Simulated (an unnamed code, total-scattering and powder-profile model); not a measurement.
## MgSn2B2: G(r) from the structure

Space group C2/m (no. 12), a = 6.5770 Å, b = 3.8030 Å, c = 6.7846 Å, β = 90.32°.

```
site  atom       x  y       z
  4i    Sn  0.6676  0  0.8235
  2c    Mg       0  0     1/2
  4i     B  0.6664  0  0.2598
```

The structure is made up (other elements in a known structure type) and was relaxed with DFT (PBEsol) in that symmetry; it need not be stable.

G(r) = 4πr[ρ(r) − ρ₀] is calculated in real space: each pair gives a Gaussian of variance (Ui + Uj)(1 − δ₂/r² + Qbroad²r²) and weight bi bj/⟨b⟩², damped by exp(−(Qdamp r)²/2) and cut at Qmax. Settings: X-ray weights (bi = Z), Uiso Sn 0.0063, Mg 0.011, B 0.0146 Å², Qmax 25 Å⁻¹, Qdamp 0.03 Å⁻¹, Qbroad 0.02 Å⁻¹, δ₂ 0 Å², r up to 20.0 Å.

Predict G(r) up to 20 Å.

| maximum (Å) | G (Å⁻²) | heaviest pairs near it |
| --- | --- | --- |
| 2.24 | -0.4 | Sn–B 2.265 Å, 3 per Sn on average |
| 3.22 | 4.6 | Sn–Sn 3.240 to 3.265 Å, 3 per Sn on average; Sn–Mg 3.103 Å, 3 per Sn on average |
| 3.80 | 7.0 | Sn–Sn 3.800 Å, 6 per Sn on average |

Weights bi bj/⟨b⟩² an atom pair: Sn–Sn 4.20, Sn–Mg 1.01, Sn–B 0.42, Mg–Mg 0.24, Mg–B 0.10, B–B 0.04.

Further pairs under 3.3 Å, not among the heaviest above: Mg–B 2.726 Å, 2 per Mg; Mg–B 2.737 Å, 4 per Mg; Sn–B 2.960 Å, 1 per Sn.

Maxima of clear prominence from the shortest distance on, r in Å (G in Å⁻²): 2.24 (-0.4), 3.22 (4.6), 3.80 (7.0), 4.95 (5.9), 6.25 (6.6), 7.31 (1.7), 7.73 (6.8), 8.25 (0.7), 9.08 (1.7), 9.44 (3.8), 10.10 (7.6), 10.59 (-0.3), 11.38 (-1.4), 12.11 (9.1), 13.22 (3.0), 13.67 (2.2), 14.10 (1.9), 14.77 (1.6), 15.24 (6.7), 16.05 (1.0), 16.60 (2.5), 16.90 (3.0), 17.84 (6.3), 18.90 (1.1), 19.30 (4.5).

Partial contributions at the maxima (each with its share of the baseline):

```
r (Å)  Sn-Sn  Sn-Mg  Sn-B  Mg-Mg  Mg-B  B-B
 2.20   -1.1   -0.3   0.9    0.0   0.0  0.0
 3.20    3.4    1.4  -0.2    0.0   0.0  0.0
 3.80    7.4   -0.5  -0.1    0.2   0.0  0.1
 4.90    3.6    1.4   0.5    0.0   0.0  0.0
 6.30    4.5    2.1  -0.6    0.0   0.0  0.0
 7.30    1.2    0.6   0.0    0.0  -0.1  0.0
 7.70    6.4   -0.7   0.7    0.2   0.1  0.0
 8.20   -0.5    0.8   0.1   -0.1   0.0  0.0
 9.10    1.0    1.5  -0.7   -0.1   0.0  0.0
 9.40    3.7   -0.4  -0.1    0.1   0.1  0.0
10.10    8.0   -0.3  -0.4    0.2   0.0  0.1
10.60   -2.2    1.1   1.0   -0.1  -0.1  0.0
```

Cost of the run (unnamed code, cell relaxation, PBEsol, MgSn2B2, 5 atoms, k-mesh 9×9×4, cutoff 420 eV): 28 s of wall time on 4 threads of Intel Xeon Platinum 8375C at 2.90GHz (Ice Lake), shared host.

[Logs are printed without paths, hosts, clocks, repeated set-up lines and the standing remarks that a program may print on its own settings, such as how far it seeks lower states.]

[A formula made up here can match a known compound.]
